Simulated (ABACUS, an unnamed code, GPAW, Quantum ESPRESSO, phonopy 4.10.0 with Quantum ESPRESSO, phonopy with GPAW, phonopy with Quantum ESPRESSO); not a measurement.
# Na3TeBr (Pm-3m): zone-centre modes from displaced atoms

Wanted: relaxed cell and Γ modes of Na3TeBr (Pm-3m), from more than one program.

Calculated with Quantum ESPRESSO 7.5; DFT PBEsol, scalar-relativistic, plane waves, PseudoDojo norm-conserving pseudopotentials (first level).

The structure was built from a prototype and need not be the compound's stable phase.

### 1. Starting point

It takes space group Pm-3m (No. 221, cubic). The conventional cell has a = 6.137 Å, b = 6.137 Å, c = 6.137 Å, α = 90.00°, β = 90.00°, γ = 90.00°. Br has 12 Na at 4.34 Å nearest. Te has 6 Na at 3.07 Å nearest. Nearest to Na lie 2 Te at 3.07 Å. Farther neighbours and most contacts between anions are not listed.

As a file:

```cif
data_structure
_symmetry_space_group_name_H-M 'P 1'
_symmetry_Int_Tables_number 1
_cell_length_a 6.1370
_cell_length_b 6.1370
_cell_length_c 6.1370
_cell_angle_alpha 90.000
_cell_angle_beta 90.000
_cell_angle_gamma 90.000
_cell_volume 231.14
loop_
_atom_site_label
_atom_site_type_symbol
_atom_site_fract_x
_atom_site_fract_y
_atom_site_fract_z
_atom_site_occupancy
Br1 Br 0.00000 0.00000 0.00000 1
Te2 Te 0.50000 0.50000 0.50000 1
Na3 Na 0.50000 0.50000 0.00000 1
Na4 Na 0.50000 0.00000 0.50000 1
Na5 Na 0.00000 0.50000 0.50000 1
```

### 2. A first look

A cheap run with smearing and empty bands tells whether the crystal has a gap, which sets the smearing width and the k meshes later on.

This step: DFT PBEsol, scalar-relativistic, plane waves, PAW; PAW set soft_1 (unnamed code).

Input file input.yaml:

```yaml
crystal:
  lattice:
    - [6.137, 0.0, 0.0]
    - [0.0, 6.137, 0.0]
    - [0.0, 0.0, 6.137]
  atoms:
    - { symbol: Br, position: [0.0, 0.0, 0.0] }
    - { symbol: Te, position: [0.5, 0.5, 0.5] }
    - { symbol: Na, position: [0.5, 0.5, 0.0] }
    - { symbol: Na, position: [0.5, 0.0, 0.5] }
    - { symbol: Na, position: [0.0, 0.5, 0.5] }
kpoints:
  mp_grid: { grid: [4, 4, 4] }
hamiltonian:
  xc: pbesol
  pseudopotentials: { kind: paw, paw: { folder: soft_1 }, xc_functional: pbe }
scf:
  occupations: { method: gaussian, width: 0.1 }
output:
  forces: true
  stress: true
  eigenvalues: true
```

On the command line:

```bash
$ dft run input.yaml --threads 2 --pin off --max-ram 5120MiB --backend cpu --events-out ev --progress --plain --runs-dir out
```

Numbers of over 12 decimals in the logs are rounded to 6 here.

What it wrote:

```text
Engine: dft, x86_64-unknown-linux-gnu
Pseudopotentials: kind: paw
Pseudopotential: Br, paw, valence charge 7, recommended cutoff 420 eV (normal), soft_1/Br.paw
Pseudopotential: Te, paw, valence charge 16, recommended cutoff 420 eV (normal), soft_1/Te.paw
Pseudopotential: Na, paw, valence charge 9, recommended cutoff 420 eV (normal), soft_1/Na.paw
Functional definition: PBEsol
  exchange = pbesol_x
  correlation = pbesol_c
Crystal: 5 atoms, lattice volume = 231.136 Å³
Basis set: ecut = 420 eV, 4553 PW (Γ), exchange–correlation on 90×90×90 points (8 copies of the dense FFT grid, shifted against one another)
Bands: 30, of which v1, the nominal top of the filled ones, is band 25 counted from 1 (24 counted from 0)
Symmetry: 48 space group operations
Space group: Pm-3m (ITA 221), of the structure as read, at distance tolerance 6.1e-5 Å
k-points: 10 of 64
Non-local potential: Br, projectors of the file, l = 0: 2, l = 1: 2, l = 2: 2
[...]
Σ components = -14070.001427   (vs F -14070.001427, Δ=0.00e0)
--- Forces (eV/Å), atoms counted from 1 ---
  atom   1  Br    -0.00000000     0.00000000    -0.00000000
  atom   2  Te     0.00000000     0.00000000     0.00000000
  atom   3  Na     0.00000000    -0.00000000    -0.00000000
  atom   4  Na     0.00000000    -0.00000000     0.00000000
  atom   5  Na     0.00000000     0.00000000    -0.00000000
  max |Σ_I F_I| component: 1.51e-28 eV/Å
--- Stress (GPa, compression-positive) ---
       -1.722862      -0.000000       0.000000
       -0.000000      -1.722862       0.000000
        0.000000       0.000000      -1.722862
  P = ⅓ Tr σ = -1.7229 GPa (-17.229 kbar)
--- Band table (eV; the first three rows and the last of 10) ---
  k-point 0: bands = [... 21 lower, -0.8580, -0.3194, -0.3194, -0.3194, 1.8643, 3.9287, 3.9287, 6.5419]
  k-point 1: bands = [... 21 lower, -0.7865, -0.6294, -0.3872, -0.3872, 2.4507, 4.1539, 4.2364, 5.8969]
  k-point 2: bands = [... 21 lower, -0.6662, -0.6662, -0.5039, -0.5039, 3.2789, 3.9665, 4.5830, 5.3705]
  k-point 9: bands = [... 21 lower, -0.9036, -0.8046, -0.8046, -0.8046, 4.4076, 4.4076, 4.4076, 5.5559]
[key lines of the parts left out:]
SCF converged after 9 iterations
Free energy (F): -14070.001427 eV
Fermi energy:    0.774964 eV
```

It took 1.3 s on 2 threads of Intel Xeon 6975P-C (Granite Rapids), shared host; peak memory 0.52 GiB; 2.4 s of CPU time.

Numbers from this step:

| Item | Value |
| --- | --- |
| pressure | -1.723 GPa |
| gap on the k-mesh | 2.184 eV |
| volume per atom | 46.23 Å³ |

A gap of 2.2 eV opens on this mesh, so the crystal is taken as an insulator; the start stands at -1.7 GPa.

### 3. The level's own cell, ABACUS PBEsol

A level has its own equilibrium cell, which is sought here; levels that aren't relaxed below take the first one's cell. Plane waves with PseudoDojo NC potentials: the basis doesn't move with the atoms and converges with the cutoff.

This step: DFT PBEsol, scalar-relativistic, plane waves, PseudoDojo norm-conserving pseudopotentials (ABACUS 3.10.1).

Input file relax.py:

```python
import os
import numpy as np
from ase.io import read, write
import re
import subprocess
from ase.calculators.calculator import Calculator, all_changes
from ase.data import atomic_masses, atomic_numbers
from ase.units import Bohr, GPa
from ase.constraints import FixSymmetry
from ase.optimize import BFGS
from ase.filters import FrechetCellFilter

INPUT = """INPUT_PARAMETERS
calculation scf
basis_type pw
dft_functional pbesol
ecutwfc 92.0
pseudo_dir ../pseudo
smearing_method gauss
smearing_sigma 0.002
scf_thr 1e-10
scf_nmax 200
mixing_type broyden
mixing_beta 0.5
symmetry 1
cal_force 1
cal_stress 1
"""
KPT = "K_POINTS\n0\nGamma\n4 4 4 0 0 0\n"


class Abacus(Calculator):
    implemented_properties = ['energy', 'free_energy', 'forces', 'stress']

    def calculate(self, atoms=None, properties=None, system_changes=all_changes):
        super().calculate(atoms, properties, system_changes)
        a, d = self.atoms, self.directory
        elements = list(dict.fromkeys(a.symbols))
        stru = 'ATOMIC_SPECIES\n' + ''.join(f'{e} {atomic_masses[atomic_numbers[e]]:.4f} {e}.upf\n' for e in elements)
        stru += f'\nLATTICE_CONSTANT\n{1 / Bohr:.10f}\n\nLATTICE_VECTORS\n' + ''.join('%.10f %.10f %.10f\n' % tuple(v) for v in a.cell)
        stru += '\nATOMIC_POSITIONS\nDirect\n'
        for e in elements:
            x = a.get_scaled_positions(wrap=False)[a.symbols == e]
            stru += f'\n{e}\n0.0\n{len(x)}\n' + ''.join('%.10f %.10f %.10f 1 1 1\n' % tuple(v) for v in x)
        os.makedirs(d, exist_ok=True)
        for name, text in (('INPUT', INPUT), ('KPT', KPT), ('STRU', stru)):
            open(f'{d}/{name}', 'w').write(text)
        subprocess.run('abacus > abacus.out', shell=True, cwd=d, check=True)
        log = open(f'{d}/OUT.ABACUS/running_scf.log').read()
        if 'convergence has not been achieved' in log:
            raise RuntimeError('SCF not converged')
        rows = lambda head, n, k: np.array([l.split()[-3:] for l in log.split(head)[-1].split('\n') if len(l.split()) == k and re.search(r'\d\.\d', l)][:n], float)
        self.results['energy'] = self.results['free_energy'] = float(re.findall(r'!FINAL_ETOT_IS\s+(\S+)', log)[-1])
        self.results['forces'] = rows('TOTAL-FORCE (eV/Angstrom)', len(a), 4)
        if 'TOTAL-STRESS' in log:
            self.results['stress'] = -rows('TOTAL-STRESS (KBAR)', 3, 3).flat[[0, 4, 8, 5, 2, 1]] * 0.1 * GPa


def calculator(label):
    return Abacus(directory=label)

atoms = read('POSCAR')
atoms.set_constraint(FixSymmetry(atoms, symprec=1e-3))
atoms.calc = calculator('relax')
opt = BFGS(FrechetCellFilter(atoms), trajectory='relax.traj')
if not opt.run(fmax=0.002, steps=80):
    raise RuntimeError('relaxation not converged')
print('cell', atoms.cell.cellpar().round(4), 'volume per atom', round(atoms.get_volume() / len(atoms), 4))
```

Input file POSCAR:

```
Br Te Na
 1.0000000000000000
     6.1369999999999996    0.0000000000000000    0.0000000000000000
     0.0000000000000000    6.1369999999999996    0.0000000000000000
     0.0000000000000000    0.0000000000000000    6.1369999999999996
 Br  Te  Na 
   1   1   3
Direct
  0.0000000000000000  0.0000000000000000  0.0000000000000000
  0.5000000000000000  0.5000000000000000  0.5000000000000000
  0.5000000000000000  0.5000000000000000  0.0000000000000000
  0.5000000000000000  0.0000000000000000  0.5000000000000000
  0.0000000000000000  0.5000000000000000  0.5000000000000000
```

On the command line:

```bash
$ OMP_NUM_THREADS=2 python relax.py
```

What it wrote:

```text
Info: Local MPI proc number: 1,OpenMP thread number: 2,Total thread number: 2,Local thread limit: 128
Info: Local MPI proc number: 1,OpenMP thread number: 2,Total thread number: 2,Local thread limit: 128
Info: Local MPI proc number: 1,OpenMP thread number: 2,Total thread number: 2,Local thread limit: 128
```

The run was cut off at its time limit.

The time allotted to this level ran out, so this level gives no phonons.

### 4. Displaced cells, Quantum ESPRESSO PBEsol

At the zone centre all cells move alike, so single atoms of the unit cell are moved, by 0.02 Å along the few directions that symmetry leaves unlike. Plane waves with PseudoDojo NC potentials: the basis doesn't move with the atoms and converges with the cutoff. No relaxation ended before, so this is the starting cell.

This step: DFT PBEsol, scalar-relativistic, plane waves, PseudoDojo norm-conserving pseudopotentials (Quantum ESPRESSO 7.5).

Input file forces.py:

```python
import os
import numpy as np
from ase.io import read, write
from ase.calculators.espresso import Espresso, EspressoProfile
from glob import glob

def calculator(label):
    return Espresso(profile=EspressoProfile(command='mpirun -n 2 pw.x -nk 2', pseudo_dir=os.path.abspath('pseudo')), directory=label,
                    pseudopotentials={'Br': 'Br.upf', 'Te': 'Te.upf', 'Na': 'Na.upf'}, kpts=(4, 4, 4),
                    input_data=dict(ecutwfc=76.0, ecutrho=304.0, occupations='smearing', smearing='gaussian', degauss=0.002, conv_thr=1e-10,
                                    mixing_beta=0.7, electron_maxstep=200, tprnfor=True, tstress=False))

forces = []
for name in sorted(glob('POSCAR-*')):
    atoms = read(name, format='vasp')
    atoms.calc = calculator(name.replace('POSCAR', 'disp'))
    forces.append(atoms.get_forces())
    print(name, 'energy', round(atoms.get_potential_energy(), 6), 'eV  largest force', round(float(abs(forces[-1]).max()), 5), 'eV/A', flush=True)
np.save('forces.npy', np.array(forces))
```

POSCAR is that of step 3.

Input file displace.py:

```python
import phonopy
from phonopy.interface.calculator import read_crystal_structure, write_supercells_with_displacements

cell, info = read_crystal_structure('POSCAR', interface_mode='vasp')
ph = phonopy.Phonopy(cell, supercell_matrix=[1, 1, 1], primitive_matrix='P')
ph.generate_displacements(distance=0.02)
write_supercells_with_displacements('vasp', ph.supercell, ph.supercells_with_displacements)
ph.save('phonopy_disp.yaml')
print(len(ph.supercells_with_displacements), 'displaced supercells of', len(ph.supercell), 'atoms')
```

On the command line:

```bash
$ python displace.py
$ python forces.py
```

What it wrote:

```text
POSCAR-001 energy -7005.566861 eV  largest force 0.00758 eV/A
POSCAR-002 energy -7005.566233 eV  largest force 0.05627 eV/A
POSCAR-003 energy -7005.566415 eV  largest force 0.04163 eV/A
```

The largest force components lie between 0.0076 and 0.056 eV/Å.

### 5. Force constants by phonopy, Quantum ESPRESSO PBEsol

Forces over shifts give the constants, symmetry fills in the rest, and the drift of the forces is removed so that the acoustic modes vanish at Γ.

Input file phonons.py:

```python
import numpy as np
import phonopy

ph = phonopy.load('phonopy_disp.yaml', produce_fc=False, is_nac=False)
f = np.load('forces.npy')
ph.forces = f - f.mean(axis=1, keepdims=True)
ph.produce_force_constants()
ph.symmetrize_force_constants()
ph.run_qpoints([[0, 0, 0]])
print('THz', np.round(ph.qpoints.frequencies[0], 3))
ph.set_irreps([0, 0, 0], degeneracy_tolerance=0.05)
ph.show_irreps()
```

On the command line:

```bash
$ python phonons.py
```

What it wrote:

```text
THz [-1.627 -1.627 -1.627 -0.     0.     0.     2.191  2.191  2.191  2.401
  2.401  2.401  5.876  5.876  5.876]

-------------------------------
  Irreducible representations
-------------------------------
q-point: [0. 0. 0.]
Point group: m-3m
Point group at q-point: m-3m

Original rotation matrices:

     1         2         3         4         5         6
 --------  --------  --------  --------  --------  --------
  1  0  0  -1  0  0   0 -1  0   0  1  0  -1  0  0   1  0  0
  0  1  0   0 -1  0   1  0  0  -1  0  0   0 -1  0   0  1  0
  0  0  1   0  0 -1   0  0  1   0  0 -1   0  0  1   0  0 -1

     7         8         9        10        11        12
 --------  --------  --------  --------  --------  --------
  0  1  0   0 -1  0   1  0  0  -1  0  0   0 -1  0   0  1  0
 -1  0  0   1  0  0   0 -1  0   0  1  0  -1  0  0   1  0  0
  0  0  1   0  0 -1   0  0 -1   0  0  1   0  0 -1   0  0  1

    13        14        15        16        17        18
 --------  --------  --------  --------  --------  --------
 -1  0  0   1  0  0   0  1  0   0 -1  0   0  0  1   0  0 -1
  0  1  0   0 -1  0   1  0  0  -1  0  0   1  0  0  -1  0  0
  0  0 -1   0  0  1   0  0 -1   0  0  1   0  1  0   0 -1  0

    19        20        21        22        23        24
 --------  --------  --------  --------  --------  --------
  0  0  1   0  0 -1   0  0  1   0  0 -1   0  0  1   0  0 -1
  0 -1  0   0  1  0  -1  0  0   1  0  0   0  1  0   0 -1  0
  1  0  0  -1  0  0   0 -1  0   0  1  0  -1  0  0   1  0  0

    25        26        27        28        29        30
 --------  --------  --------  --------  --------  --------
  0  0 -1   0  0  1   0  0 -1   0  0  1   0  0 -1   0  0  1
  1  0  0  -1  0  0   0 -1  0   0  1  0  -1  0  0   1  0  0
  0 -1  0   0  1  0  -1  0  0   1  0  0   0  1  0   0 -1  0

    31        32        33        34        35        36
 --------  --------  --------  --------  --------  --------
  0  0 -1   0  0  1   0  1  0   0 -1  0   1  0  0  -1  0  0
[...]
37        38        39        40        41        42
 --------  --------  --------  --------  --------  --------
[...]
43        44        45        46        47        48
 --------  --------  --------  --------  --------  --------
[...]
Transformation matrix:

 1.000  0.000  0.000
 0.000  1.000  0.000
 0.000  0.000  1.000

Rotation matrices after transformation matrix:

     E         i        C4        S4       C4^2       sgh
 --------  --------  --------  --------  --------  --------
[...]
C4        S4       C4^2       sgh       C2        sgd
 --------  --------  --------  --------  --------  --------
[...]
C4^2       sgh       C2        sgd       C3        S6
 --------  --------  --------  --------  --------  --------
[...]
C2        sgd       C3        S6        C4        S4
 --------  --------  --------  --------  --------  --------
[...]
C3        S6        C2        sgd       C3        S6
 --------  --------  --------  --------  --------  --------
[...]
C4        S4        C3        S6        C4        S4
 --------  --------  --------  --------  --------  --------
[...]
0  1  0   0 -1  0   0  0  1   0  0 -1   0  0  1   0  0 -1
  1  0  0  -1  0  0   1  0  0  -1  0  0   0 -1  0   0  1  0

    C3        S6        C2        sgd       C3        S6
 --------  --------  --------  --------  --------  --------
  0 -1  0   0  1  0  -1  0  0   1  0  0   0 -1  0   0  1  0
  0  0  1   0  0 -1   0  0  1   0  0 -1   0  0 -1   0  0  1
 -1  0  0   1  0  0   0  1  0   0 -1  0   1  0  0  -1  0  0

    C2        sgd       C3        S6        C4        S4
 --------  --------  --------  --------  --------  --------
 -1  0  0   1  0  0   0  1  0   0 -1  0   1  0  0  -1  0  0
  0  0 -1   0  0  1   0  0 -1   0  0  1   0  0 -1   0  0  1
  0 -1  0   0  1  0  -1  0  0   1  0  0   0  1  0   0 -1  0

Character table:

  1 (  -1.627): T1u
    ( 3,   0.0) ( 3, 180.0) ( 1,   0.0) ( 1, 180.0) ( 1, 180.0) ( 1,   0.0)
    ( 1,   0.0) ( 1, 180.0) ( 1, 180.0) ( 1,   0.0) ( 1, 180.0) ( 1,   0.0)
    ( 1, 180.0) ( 1,   0.0) ( 1, 180.0) ( 1,   0.0) ( 0,   0.0) ( 0,   0.0)
    ( 1, 180.0) ( 1,   0.0) ( 0,   0.0) ( 0,   0.0) ( 1,   0.0) ( 1, 180.0)
    ( 0,   0.0) ( 0,   0.0) ( 1, 180.0) ( 1,   0.0) ( 0,   0.0) ( 0,   0.0)
    ( 1,   0.0) ( 1, 180.0) ( 0,   0.0) ( 0,   0.0) ( 1,   0.0) ( 1, 180.0)
    ( 0,   0.0) ( 0,   0.0) ( 1, 180.0) ( 1,   0.0) ( 0,   0.0) ( 0,   0.0)
    ( 1, 180.0) ( 1,   0.0) ( 0,   0.0) ( 0,   0.0) ( 1,   0.0) ( 1, 180.0)

  4 (  -0.000): T1u
    ( 3,   0.0) ( 3, 180.0) ( 1,   0.0) ( 1, 180.0) ( 1, 180.0) ( 1,   0.0)
    ( 1,   0.0) ( 1, 180.0) ( 1, 180.0) ( 1,   0.0) ( 1, 180.0) ( 1,   0.0)
    ( 1, 180.0) ( 1,   0.0) ( 1, 180.0) ( 1,   0.0) ( 0,   0.0) ( 0,   0.0)
    ( 1, 180.0) ( 1,   0.0) ( 0,   0.0) ( 0,   0.0) ( 1,   0.0) ( 1, 180.0)
    ( 0,   0.0) ( 0,   0.0) ( 1, 180.0) ( 1,   0.0) ( 0,   0.0) ( 0,   0.0)
    ( 1,   0.0) ( 1, 180.0) ( 0,   0.0) ( 0,   0.0) ( 1,   0.0) ( 1, 180.0)
    ( 0,   0.0) ( 0,   0.0) ( 1, 180.0) ( 1,   0.0) ( 0,   0.0) ( 0,   0.0)
    ( 1, 180.0) ( 1,   0.0) ( 0,   0.0) ( 0,   0.0) ( 1,   0.0) ( 1, 180.0)

  7 (   2.191): T2u
[...]
10 (   2.401): T1u
[...]
13 (   5.876): T1u
    ( 3,   0.0) ( 3, 180.0) ( 1,   0.0) ( 1, 180.0) ( 1, 180.0) ( 1,   0.0)
    ( 1,   0.0) ( 1, 180.0) ( 1, 180.0) ( 1,   0.0) ( 1, 180.0) ( 1,   0.0)
    ( 1, 180.0) ( 1,   0.0) ( 1, 180.0) ( 1,   0.0) ( 0,   0.0) ( 0,   0.0)
    ( 1, 180.0) ( 1,   0.0) ( 0,   0.0) ( 0,   0.0) ( 1,   0.0) ( 1, 180.0)
    ( 0,   0.0) ( 0,   0.0) ( 1, 180.0) ( 1,   0.0) ( 0,   0.0) ( 0,   0.0)
    ( 1,   0.0) ( 1, 180.0) ( 0,   0.0) ( 0,   0.0) ( 1,   0.0) ( 1, 180.0)
    ( 0,   0.0) ( 0,   0.0) ( 1, 180.0) ( 1,   0.0) ( 0,   0.0) ( 0,   0.0)
    ( 1, 180.0) ( 1,   0.0) ( 0,   0.0) ( 0,   0.0) ( 1,   0.0) ( 1, 180.0)
```

Worked out from the results:

- highest optical zone-centre mode (no LO-TO term): 196 cm⁻¹
- lowest optical zone-centre mode: -54.25 cm⁻¹

No LO-TO term; unit eigenvectors of the mass-weighted matrix. Modes at Γ, with each element's share of the kinetic energy (negative means imaginary):

```tsv
mode	frequency (cm⁻¹)	symmetry	Br %	Te %	Na %
1	-54.2	T1u	59	4	38
2	-54.2	T1u	59	4	38
3	-54.2	T1u	59	4	38
4	0.0	T1u	29	46	25
5	0.0	T1u	29	46	25
6	0.0	T1u	29	46	25
7	73.1	T2u	0	0	100
8	73.1	T2u	0	0	100
9	73.1	T2u	0	0	100
10	80.1	T1u	12	40	47
11	80.1	T1u	12	40	47
12	80.1	T1u	12	40	47
13	196.0	T1u	0	10	90
14	196.0	T1u	0	10	90
15	196.0	T1u	0	10	90
```

Displacements in mode 3 (-54.2 cm⁻¹), the largest set to 1:
```
Br1 -0.12  0.97  0.17
Te2  0.02 -0.20 -0.03
Na3  0.12 -1.00 -0.05
Na4  0.12 -0.27 -0.18
Na5  0.03 -1.00 -0.18
```

Displacements in mode 14 (196.0 cm⁻¹), the largest set to 1:
```
Br1  0.00 -0.02  0.00
Te2  0.00 -0.14 -0.01
Na3  0.00 -0.09  0.06
Na4  0.00  1.00  0.00
Na5  0.00 -0.09  0.00
```

The lowest optical mode at Γ is imaginary, 54i cm⁻¹.

### 6. Forces on displaced atoms, GPAW LDA

Plane waves don't move with the atoms and converge with the cutoff; the PAW setups add fixed atomic parts. No relaxation ended before, so this is the starting cell.

This step: DFT LDA, scalar-relativistic, plane waves, GPAW PAW setups (GPAW 26.7.0).

Input file forces.py:

```python
import os
import numpy as np
from ase.io import read, write
from gpaw import GPAW, PW, FermiDirac
from glob import glob
from ase.parallel import parprint, world

def calculator(label):
    return GPAW(mode=PW(650), xc='LDA', kpts={'size': (4, 4, 4), 'gamma': True}, occupations=FermiDirac(0.01),
                convergence={'forces': 1e-4, 'density': 1e-7}, maxiter=200, txt=label + '.txt')

forces = []
for name in sorted(glob('POSCAR-*')):
    atoms = read(name, format='vasp')
    atoms.calc = calculator(name.replace('POSCAR', 'disp'))
    forces.append(atoms.get_forces())
    parprint(name, 'energy', round(atoms.get_potential_energy(), 6), 'eV  largest force', round(float(abs(forces[-1]).max()), 5), 'eV/A', flush=True)
if world.rank == 0:
    np.save('forces.npy', np.array(forces))
```

POSCAR is that of step 4.

displace.py is that of step 4.

On the command line:

```bash
$ python displace.py
$ mpirun -n 2 gpaw python forces.py
```

What it wrote:

```text
POSCAR-001 energy -14.450975 eV  largest force 0.00778 eV/A
POSCAR-002 energy -14.450376 eV  largest force 0.05239 eV/A
POSCAR-003 energy -14.450683 eV  largest force 0.03142 eV/A
```

Numbers from this step:

| Property | Result |
| --- | --- |
| net force left over, by displaced cell | 0, 0, 0 eV/Å |

The largest force components lie between 0.0078 and 0.052 eV/Å.

(Continued in part 2 of 2.)

[Host names and launcher messages were left out of these logs when they were recorded.]

[Logs are printed without paths, hosts, clocks, repeated set-up lines and the standing remarks that a program may print on its own settings, such as how far it seeks lower states.]

[Hosts, paths, dates, database ids (printed as entryN), source tags and the programs' standing remarks are cut or masked in the printed files.]
